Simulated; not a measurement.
# Metal on semiconductor: SiC/AlN/TiB2, part 2 of 3

Wanted: barrier heights, local density of states and T(E) for SiC/AlN/TiB2. The semiconductor is SiC zinc blende(111), undoped, with its far face capped by hydrogen, and the metal is TiB2 AlB2(0001), with AlN wurtzite(0001) between them (whole bilayers). After relaxation the nearest pair at the metal is Ti–Al at 2.93 Å, at a slant. The common net has a side of 3.097 Å, which strains the semiconductor by +0.0 %, the layer between by -1.1 % and the metal by +2.2 %, against typed lattice constants near PBE's. The first steps treat the bulk crystals alone.

PBE DFT, plane waves, PAW files (the session's first sound run).

So far, channels of the lower lead: step 5 (T(E) from the semiconductor into the metal, atomic planes …) 0.0278.

### Step 6. T(E) from the semiconductor into the metal, atomic planes in the barrier 8, gap between the electrodes 12.47 Å

System of this step: SiC/AlN/TiB2. The cell holds 41 atoms: 7 C, 7 Si, 4 N, 4 Al, 6 Ti, 12 B and 1 H. Cell: a = 3.097 Å, b = 3.097 Å, c = 60.856 Å, α = 90.0°, β = 90.0°, γ = 120.0°. Regions: left electrode, 14 atoms (7 C and 7 Si); barrier, 8 atoms (4 N and 4 Al); right electrode, 18 atoms (6 Ti and 12 B). Vacuum lies along c.

A thicker layer between them.

input.yaml

```yaml
crystal:
  lattice:
    - [3.097, 0.0, 0.0]
    - [-1.5485, 2.6820806755, 0.0]
    - [0.0, 0.0, 60.8560521614]
  atoms:
    - { symbol: C, position: [0.66666667, 0.33333333, 0.133100977] }
    - { symbol: Si, position: [0.0, 0.0, 0.1434879363] }
    - { symbol: C, position: [0.0, 0.0, 0.1746526772] }
    - { symbol: Si, position: [0.33333333, 0.66666667, 0.1850396364] }
    - { symbol: C, position: [0.33333333, 0.66666667, 0.2162043773] }
    - { symbol: Si, position: [0.66666667, 0.33333333, 0.2265913366] }
    - { symbol: C, position: [0.66666667, 0.33333333, 0.2577560774] }
    - { symbol: Si, position: [0.0, 0.0, 0.2681430367] }
    - { symbol: C, position: [0.0, 0.0, 0.2993077776] }
    - { symbol: Si, position: [0.33333333, 0.66666667, 0.3096947368] }
    - { symbol: C, position: [0.33333333, 0.66666667, 0.3408594777] }
    - { symbol: Si, position: [0.66666667, 0.33333333, 0.351246437] }
    - { symbol: C, position: [0.66666667, 0.33333333, 0.3826876513] }
    - { symbol: Si, position: [0.0, 0.0, 0.3922704709] }
    - { symbol: "N", position: [0.0, 0.0, 0.4221025667] }
    - { symbol: Al, position: [0.33333333, 0.66666667, 0.4331376036] }
    - { symbol: "N", position: [0.33333333, 0.66666667, 0.463855678] }
    - { symbol: Al, position: [0.0, 0.0, 0.4749696356] }
    - { symbol: "N", position: [0.0, 0.0, 0.5056893889] }
    - { symbol: Al, position: [0.33333333, 0.66666667, 0.5167942775] }
    - { symbol: "N", position: [0.33333333, 0.66666667, 0.5474985704] }
    - { symbol: Al, position: [0.0, 0.0, 0.5590282198] }
    - { symbol: Ti, position: [0.33333333, 0.66666667, 0.5972170832] }
    - { symbol: B, position: [0.66666667, 0.33333333, 0.6221518256] }
    - { symbol: B, position: [0.0, 0.0, 0.6223029994] }
    - { symbol: Ti, position: [0.33333333, 0.66666667, 0.6488176378] }
    - { symbol: B, position: [0.66666667, 0.33333333, 0.6750572852] }
    - { symbol: B, position: [0.0, 0.0, 0.6750572852] }
    - { symbol: Ti, position: [0.33333333, 0.66666667, 0.7012969326] }
    - { symbol: B, position: [0.66666667, 0.33333333, 0.72753658] }
    - { symbol: B, position: [0.0, 0.0, 0.72753658] }
    - { symbol: Ti, position: [0.33333333, 0.66666667, 0.7537762274] }
    - { symbol: B, position: [0.66666667, 0.33333333, 0.7800158748] }
    - { symbol: B, position: [0.0, 0.0, 0.7800158748] }
    - { symbol: Ti, position: [0.33333333, 0.66666667, 0.8062555221] }
    - { symbol: B, position: [0.66666667, 0.33333333, 0.8324951695] }
    - { symbol: B, position: [0.0, 0.0, 0.8324951695] }
    - { symbol: Ti, position: [0.33333333, 0.66666667, 0.8587348169] }
    - { symbol: B, position: [0.66666667, 0.33333333, 0.8849744643] }
    - { symbol: B, position: [0.0, 0.0, 0.8849744643] }
    - { symbol: H, position: [0.66666667, 0.33333333, 0.1150255357] }
kpoints:
  mp_grid: { grid: [12, 12, 1] }
scf:
  occupations: { method: fermi_dirac, width: 0.1 }
  max_iter: 150
hamiltonian:
  xc: pbe
efield:
  axis: 3
  dipole_correction: true
output:
  transmission:
    kmesh: [18, 18]
    e_range: [-2.5, 2.5]
    de: 0.05
    leads: [[5, 7], [31, 34]]
  dos: { projected: true, e_range: [-6, 5], de: 0.05 }
  write_potential: true
  write_density: true
  volumetric_format: npy
```

The run is started by

```bash
> dft run input.yaml --threads 4 --pin off --max-ram 16384MiB --backend cpu --events-out ev --progress --plain --runs-dir out
```

It took 2.3 min on 4 threads of Intel Xeon Platinum 8375C at 2.90GHz (Ice Lake), shared host; peak memory 2.7 GiB.

Numbers from this step:

* free energy: -26807.2342 eV
* Fermi energy: 8.447 eV
* potential step in the lower lead: 124.7 meV
* potential step in the upper lead: 52.1 meV

One spin. Transmission, zone mean against energy, zero at the Fermi level:

| energy (eV) | transmission, zone mean |
| --- | --- |
| -2.400 | 4.7e-5 |
| -2.200 | 4.8e-5 |
| -2.000 | 3.0e-5 |
| -1.800 | 6.3e-5 |
| -1.600 | 2.0e-5 |
| -1.400 | 0 |
| -1.200 | 0 |
| -1.000 | 0 |
| -0.800 | 0 |
| -0.600 | 0 |
| -0.400 | 0 |
| -0.200 | 0 |
| 0.000 | 0 |
| 0.200 | 0 |
| 0.400 | 0 |
| 0.600 | 3.3e-8 |
| 0.800 | 3.2e-6 |
| 1.000 | 2.5e-5 |
| 1.200 | 0.00122 |
| 1.350 | 0.0241 |
| 1.400 | 0.00641 |
| 1.600 | 0.00327 |
| 1.800 | 0.00445 |
| 2.000 | 0.0199 |
| 2.150 | 0.0839 |
| 2.200 | 0.0518 |
| 2.350 | 0.133 |
| 2.400 | 0.126 |

One spin. The open channels, zone mean by energy, zero at the Fermi level:

| energy (eV) | lower lead | upper lead |
| --- | --- | --- |
| -2.400 | 0.787 | 0.920 |
| -2.200 | 0.620 | 0.790 |
| -2.000 | 0.435 | 0.781 |
| -1.800 | 0.287 | 0.725 |
| -1.600 | 0.0648 | 0.781 |
| -1.400 | 0 | 0.880 |
| -1.200 | 0 | 0.843 |
| -1.000 | 0 | 0.731 |
| -0.800 | 0 | 0.676 |
| -0.600 | 0 | 0.639 |
| -0.400 | 0 | 0.299 |
| -0.200 | 0 | 0.269 |
| 0.000 | 0.0278 | 0.157 |
| 0.200 | 0.0648 | 0.509 |
| 0.400 | 0.120 | 0.694 |
| 0.600 | 0.176 | 0.830 |
| 0.800 | 0.213 | 0.960 |
| 1.000 | 0.306 | 1.03 |
| 1.200 | 0.343 | 1.15 |
| 1.400 | 0.361 | 1.37 |
| 1.600 | 0.472 | 1.56 |
| 1.800 | 0.565 | 1.63 |
| 2.000 | 0.602 | 1.85 |
| 2.200 | 0.639 | 2.02 |
| 2.400 | 0.843 | 2.02 |

Projected DOS an atom over height of the atomic layer and energy from the Fermi level. Layers: H C Si C Si C Si C Si C Si C Si C Si N Al N Al N Al N Al Ti B2 Ti B2 Ti B2 Ti B2 Ti B2 Ti B2; projections on atoms miss part of the total, and the computed bands can run out at the top of the range; a column is the mean of 3 neighbouring layers, the last of those left over.

Ten even steps from '_' (0.00 states/eV) to '@' (1.89 states/eV), each cell a mean:
```
..............::..::....
..........__..::::--::..
........::..::--::--::::
....::........----==--**
______....::..--++@@++%%
________..::..::==%%==++
______________--::++----
______________==..--..::
______________::..::....
__________________..__..
______________..__..__==
______________::........
______________==..::..--
______________....::..::
..::....______..::::::--
..--::::______::------::
..--::--..__..--::::::::
..--::--::::--::::::::..
..--::--::--==::::..::..
..--::--::==::..........
..::..::::==............
......::::==............
```
Columns: height of the atomic layer (Å) from 7.94 to 53.1 (not evenly spaced); rows upwards: energy from the Fermi level (eV) from -6 to 5.

The semiconductor's channels close between -1.55 and -0.15 eV. In the worse lead the potential repeats within 125 meV, which the program flags as too much for a lead, so a field runs through the lead, as a polar stacking gives, or the lead is short. At one or more of this run's solves the program warned of density in the dipole ramp over its bound, where dipole, forces and levels can be off.

### Step 7. T(E) from the semiconductor into the metal, atomic planes in the barrier 12, gap between the electrodes 17.56 Å

System of this step: SiC/AlN/TiB2. The cell holds 45 atoms: 7 C, 7 Si, 6 N, 6 Al, 6 Ti, 12 B and 1 H. Its edges and angles: a = 3.097 Å, b = 3.097 Å, c = 65.946 Å, α = 90.0°, β = 90.0°, γ = 120.0°. Regions: left electrode, 14 atoms (7 C and 7 Si); barrier, 12 atoms (6 N and 6 Al); right electrode, 18 atoms (6 Ti and 12 B). Vacuum lies along c.

input.yaml

```yaml
crystal:
  lattice:
    - [3.097, 0.0, 0.0]
    - [-1.5485, 2.6820806755, 0.0]
    - [0.0, 0.0, 65.9462283797]
  atoms:
    - { symbol: C, position: [0.66666667, 0.33333333, 0.1228273428] }
    - { symbol: Si, position: [0.0, 0.0, 0.1324125663] }
    - { symbol: C, position: [0.0, 0.0, 0.1611718015] }
    - { symbol: Si, position: [0.33333333, 0.66666667, 0.170757025] }
    - { symbol: C, position: [0.33333333, 0.66666667, 0.1995162602] }
    - { symbol: Si, position: [0.66666667, 0.33333333, 0.2091014837] }
    - { symbol: C, position: [0.66666667, 0.33333333, 0.2378607189] }
    - { symbol: Si, position: [0.0, 0.0, 0.2474459424] }
    - { symbol: C, position: [0.0, 0.0, 0.2762051776] }
    - { symbol: Si, position: [0.33333333, 0.66666667, 0.2857904011] }
    - { symbol: C, position: [0.33333333, 0.66666667, 0.3145496363] }
    - { symbol: Si, position: [0.66666667, 0.33333333, 0.3241348598] }
    - { symbol: C, position: [0.66666667, 0.33333333, 0.3531492284] }
    - { symbol: Si, position: [0.0, 0.0, 0.3619923812] }
    - { symbol: "N", position: [0.0, 0.0, 0.3895218339] }
    - { symbol: Al, position: [0.33333333, 0.66666667, 0.399705112] }
    - { symbol: "N", position: [0.33333333, 0.66666667, 0.4280521575] }
    - { symbol: Al, position: [0.0, 0.0, 0.4383082646] }
    - { symbol: "N", position: [0.0, 0.0, 0.4666568595] }
    - { symbol: Al, position: [0.33333333, 0.66666667, 0.4769045976] }
    - { symbol: "N", position: [0.33333333, 0.66666667, 0.5052389253] }
    - { symbol: Al, position: [0.0, 0.0, 0.5154950325] }
    - { symbol: "N", position: [0.0, 0.0, 0.5438436273] }
    - { symbol: Al, position: [0.33333333, 0.66666667, 0.5540913654] }
    - { symbol: "N", position: [0.33333333, 0.66666667, 0.5824256932] }
    - { symbol: Al, position: [0.0, 0.0, 0.5930654062] }
    - { symbol: Ti, position: [0.33333333, 0.66666667, 0.6283065947] }
    - { symbol: B, position: [0.66666667, 0.33333333, 0.6513167049] }
    - { symbol: B, position: [0.0, 0.0, 0.6514562101] }
    - { symbol: Ti, position: [0.33333333, 0.66666667, 0.6759242693] }
    - { symbol: B, position: [0.66666667, 0.33333333, 0.7001385631] }
    - { symbol: B, position: [0.0, 0.0, 0.7001385631] }
    - { symbol: Ti, position: [0.33333333, 0.66666667, 0.7243528569] }
    - { symbol: B, position: [0.66666667, 0.33333333, 0.7485671507] }
    - { symbol: B, position: [0.0, 0.0, 0.7485671507] }
    - { symbol: Ti, position: [0.33333333, 0.66666667, 0.7727814445] }
    - { symbol: B, position: [0.66666667, 0.33333333, 0.7969957384] }
    - { symbol: B, position: [0.0, 0.0, 0.7969957384] }
    - { symbol: Ti, position: [0.33333333, 0.66666667, 0.8212100322] }
    - { symbol: B, position: [0.66666667, 0.33333333, 0.845424326] }
    - { symbol: B, position: [0.0, 0.0, 0.845424326] }
    - { symbol: Ti, position: [0.33333333, 0.66666667, 0.8696386198] }
    - { symbol: B, position: [0.66666667, 0.33333333, 0.8938529136] }
    - { symbol: B, position: [0.0, 0.0, 0.8938529136] }
    - { symbol: H, position: [0.66666667, 0.33333333, 0.1061470864] }
kpoints:
  mp_grid: { grid: [12, 12, 1] }
scf:
  occupations: { method: fermi_dirac, width: 0.1 }
  max_iter: 150
hamiltonian:
  xc: pbe
efield:
  axis: 3
  dipole_correction: true
output:
  transmission:
    kmesh: [18, 18]
    e_range: [-2.5, 2.5]
    de: 0.05
    leads: [[5, 7], [35, 38]]
  dos: { projected: true, e_range: [-6, 5], de: 0.05 }
  write_potential: true
  write_density: true
  volumetric_format: npy
```

It took 2.7 min on 4 threads; peak memory 3.2 GiB; 10 min of CPU time.

The semiconductor's channels close between -1.55 and -0.15 eV. In the worse lead the potential repeats within 123 meV, which the program flags as too much for a lead, so a field runs through the lead, as a polar stacking gives, or the lead is short. At one or more of this run's solves the program warned of density in the dipole ramp over its bound, where dipole, forces and levels can be off.

### Step 8. Side by side

Times are for 4 threads of Intel Xeon Platinum 8375C at 2.90GHz (Ice Lake), shared host. The series side by side:

| no. | gap between the electrodes (Å) | potential step in the lower lead (meV) | time | memory (GiB) |
| --- | --- | --- | --- | --- |
| 1 | 7.38 | 126.2 | 1.9 min | 2.3 |
| 2 | 12.47 | 124.7 | 2.3 min | 2.7 |
| 3 | 17.56 | 123.3 | 2.7 min | 3.2 |

The runs together. Transmission, zone mean against energy, zero at the Fermi level:

| energy (eV) | 7.38 | 12.47 | 17.56 |
| --- | --- | --- | --- |
| -2.50 | 0.00315 | 5.8e-5 | 1.9e-5 |
| -2.35 | 0.00226 | 5.1e-5 | 2.4e-6 |
| -2.25 | 0.00188 | 5.1e-5 | 2.3e-6 |
| -2.10 | 0.00128 | 4.1e-5 | 2.2e-6 |
| -1.95 | 7.0e-4 | 2.5e-5 | 1.4e-6 |
| -1.80 | 0.00175 | 6.3e-5 | 3.1e-6 |
| -1.70 | 0.00174 | 3.7e-5 | 1.5e-6 |
| -1.55 | 6.5e-5 | 3.5e-6 | 2.0e-7 |
| -1.40 | 0 | 0 | 0 |
| -1.30 | 0 | 0 | 0 |
| -1.15 | 0 | 0 | 0 |
| -1.00 | 0 | 0 | 0 |
| -0.90 | 0 | 0 | 0 |
| -0.75 | 0 | 0 | 0 |
| -0.60 | 0 | 0 | 0 |
| -0.45 | 0 | 0 | 0 |
| -0.35 | 0 | 0 | 0 |
| -0.20 | 0 | 0 | 0 |
| -0.05 | 0 | 0 | 0 |
| 0.00 | 0 | 0 | 0 |
| 0.05 | 0 | 0 | 0 |
| 0.20 | 0 | 0 | 0 |
| 0.35 | 0 | 0 | 0 |
| 0.45 | 0 | 0 | 0 |
| 0.60 | 4.1e-6 | 3.3e-8 | 4.5e-9 |
| 0.75 | 1.6e-4 | 2.1e-6 | 9.6e-8 |
| 0.90 | 2.5e-4 | 7.5e-6 | 4.6e-7 |
| 1.00 | 0.00192 | 2.5e-5 | 1.9e-6 |
| 1.15 | 0.0151 | 4.7e-4 | 1.5e-5 |
| 1.25 | 0.0527 | 0.00141 | 8.3e-5 |
| 1.30 | 0.0370 | 0.00291 | 5.3e-4 |
| 1.40 | 0.0270 | 0.00641 | 0.0237 |
| 1.55 | 0.0328 | 0.00327 | 3.7e-4 |
| 1.70 | 0.0339 | 0.00371 | 2.2e-4 |
| 1.80 | 0.0337 | 0.00445 | 2.4e-4 |
| 1.95 | 0.0364 | 0.0111 | 0.00288 |
| 2.05 | 0.0588 | 0.0294 | 0.00462 |
| 2.10 | 0.0479 | 0.0546 | 0.00766 |
| 2.25 | 0.0541 | 0.0715 | 0.0222 |
| 2.35 | 0.104 | 0.133 | 0.0308 |
| 2.50 | 0.0780 | 0.0928 | 0.0354 |

### Step 9. The first cell with another functional, cutoff 500 eV

This step: r2SCAN DFT, plane waves, PAW files; ballistic transmission by layer matching between semi-infinite leads.

System of this step: SiC/AlN/TiB2. The cell holds 37 atoms: 7 C, 7 Si, 2 N, 2 Al, 6 Ti, 12 B and 1 H. Its edges and angles: a = 3.097 Å, b = 3.097 Å, c = 55.766 Å, α = 90.0°, β = 90.0°, γ = 120.0°. Regions: left electrode, 14 atoms (7 C and 7 Si); barrier, 4 atoms (2 N and 2 Al); right electrode, 18 atoms (6 Ti and 12 B). Vacuum lies along c.

r2SCAN opens the gap somewhat, so the first cell is run again with it to see how the barriers share the change.

input.yaml

```yaml
crystal:
  lattice:
    - [3.097, 0.0, 0.0]
    - [-1.5485, 2.6820806755, 0.0]
    - [0.0, 0.0, 55.7658759431]
  atoms:
    - { symbol: C, position: [0.66666667, 0.33333333, 0.1452501169] }
    - { symbol: Si, position: [0.0, 0.0, 0.1565851731] }
    - { symbol: C, position: [0.0, 0.0, 0.1905945572] }
    - { symbol: Si, position: [0.33333333, 0.66666667, 0.2019296133] }
    - { symbol: C, position: [0.33333333, 0.66666667, 0.2359389974] }
    - { symbol: Si, position: [0.66666667, 0.33333333, 0.2472740536] }
    - { symbol: C, position: [0.66666667, 0.33333333, 0.2812834377] }
    - { symbol: Si, position: [0.0, 0.0, 0.2926184939] }
    - { symbol: C, position: [0.0, 0.0, 0.326627878] }
    - { symbol: Si, position: [0.33333333, 0.66666667, 0.3379629341] }
    - { symbol: C, position: [0.33333333, 0.66666667, 0.3719723183] }
    - { symbol: Si, position: [0.66666667, 0.33333333, 0.3833073744] }
    - { symbol: C, position: [0.66666667, 0.33333333, 0.4176184679] }
    - { symbol: Si, position: [0.0, 0.0, 0.4280759844] }
    - { symbol: "N", position: [0.0, 0.0, 0.4606310828] }
    - { symbol: Al, position: [0.33333333, 0.66666667, 0.4726733715] }
    - { symbol: "N", position: [0.33333333, 0.66666667, 0.5061953186] }
    - { symbol: Al, position: [0.0, 0.0, 0.5187773669] }
    - { symbol: Ti, position: [0.33333333, 0.66666667, 0.5604520188] }
    - { symbol: B, position: [0.66666667, 0.33333333, 0.5876627449] }
    - { symbol: B, position: [0.0, 0.0, 0.5878277176] }
    - { symbol: Ti, position: [0.33333333, 0.66666667, 0.616762549] }
    - { symbol: B, position: [0.66666667, 0.33333333, 0.6453972888] }
    - { symbol: B, position: [0.0, 0.0, 0.6453972888] }
    - { symbol: Ti, position: [0.33333333, 0.66666667, 0.6740320287] }
    - { symbol: B, position: [0.66666667, 0.33333333, 0.7026667685] }
    - { symbol: B, position: [0.0, 0.0, 0.7026667685] }
    - { symbol: Ti, position: [0.33333333, 0.66666667, 0.7313015084] }
    - { symbol: B, position: [0.66666667, 0.33333333, 0.7599362482] }
    - { symbol: B, position: [0.0, 0.0, 0.7599362482] }
    - { symbol: Ti, position: [0.33333333, 0.66666667, 0.7885709881] }
    - { symbol: B, position: [0.66666667, 0.33333333, 0.8172057279] }
    - { symbol: B, position: [0.0, 0.0, 0.8172057279] }
    - { symbol: Ti, position: [0.33333333, 0.66666667, 0.8458404678] }
    - { symbol: B, position: [0.66666667, 0.33333333, 0.8744752076] }
    - { symbol: B, position: [0.0, 0.0, 0.8744752076] }
    - { symbol: H, position: [0.66666667, 0.33333333, 0.1255247924] }
kpoints:
  mp_grid: { grid: [12, 12, 1] }
scf:
  occupations: { method: fermi_dirac, width: 0.1 }
  max_iter: 150
hamiltonian:
  xc: r2scan
efield:
  axis: 3
  dipole_correction: true
output:
  transmission:
    kmesh: [18, 18]
    e_range: [-2.5, 2.5]
    de: 0.05
    leads: [[5, 7], [27, 30]]
  dos: { projected: true, e_range: [-6, 5], de: 0.05 }
  write_potential: true
  write_density: true
  volumetric_format: npy
```

Elapsed: 3.3 min, on 4 threads; peak memory 3.6 GiB; 13 min of CPU time.

This step gave:

```yaml
free_energy: -25033.0519 eV
fermi_energy: 8.433 eV
channels_of_the_upper_lead: 0.2315
potential_step_in_the_lower_lead: 132.9 meV
potential_step_in_the_upper_lead: 55.8 meV
```

One spin. Transmission, zone mean against energy, zero at the Fermi level:

energy (eV), transmission, zone mean and a bar:
```
   -2.400      0.001 #
   -2.200      0.000 
   -2.000      0.000 
   -1.950      0.011 #####
   -1.800      0.000 
   -1.600      0.000 
   -1.400      0.000 
   -1.200      0.000 
   -1.000      0.000 
   -0.800      0.000 
   -0.600      0.000 
   -0.400      0.000 
   -0.200      0.000 
    0.000      0.000 
    0.200      0.000 
    0.400      0.000 
    0.600      0.000 
    0.800      0.000 
    1.000      0.001 
    1.200      0.011 #####
    1.350      0.066 ##############################
    1.400      0.033 ###############
    1.600      0.029 #############
    1.800      0.033 ###############
    2.000      0.035 ################
    2.200      0.043 ####################
    2.400      0.066 ##############################
```

One spin. Table of open channels, zone mean by energy, zero at the Fermi level:

| energy (eV) | lower lead | upper lead |
| --- | --- | --- |
| -2.400 | 0.435 | 0.809 |
| -2.200 | 0.287 | 0.762 |
| -2.000 | 0.120 | 0.685 |
| -1.800 | 0 | 0.762 |
| -1.600 | 0 | 0.787 |
| -1.400 | 0 | 0.824 |
| -1.200 | 0 | 0.843 |
| -1.000 | 0 | 0.657 |
| -0.800 | 0 | 0.620 |
| -0.600 | 0 | 0.614 |
| -0.400 | 0 | 0.299 |
| -0.200 | 0 | 0.269 |
| 0.000 | 0.0278 | 0.231 |
| 0.200 | 0.0648 | 0.435 |
| 0.400 | 0.120 | 0.583 |
| 0.600 | 0.176 | 0.812 |
| 0.800 | 0.213 | 0.960 |
| 1.000 | 0.306 | 1.03 |
| 1.200 | 0.306 | 1.18 |
| 1.400 | 0.361 | 1.37 |
| 1.600 | 0.472 | 1.44 |
| 1.800 | 0.528 | 1.48 |
| 2.000 | 0.602 | 1.67 |
| 2.200 | 0.639 | 1.96 |
| 2.400 | 0.769 | 1.96 |

[end of part 2 of 3]

[Logs are printed without paths, hosts, clocks, repeated set-up lines and the standing remarks that a program may print on its own settings, such as how far it seeks lower states.]

[Hosts, paths, dates, database ids (printed as entryN), source tags and the programs' standing remarks are cut or masked in the printed files.]
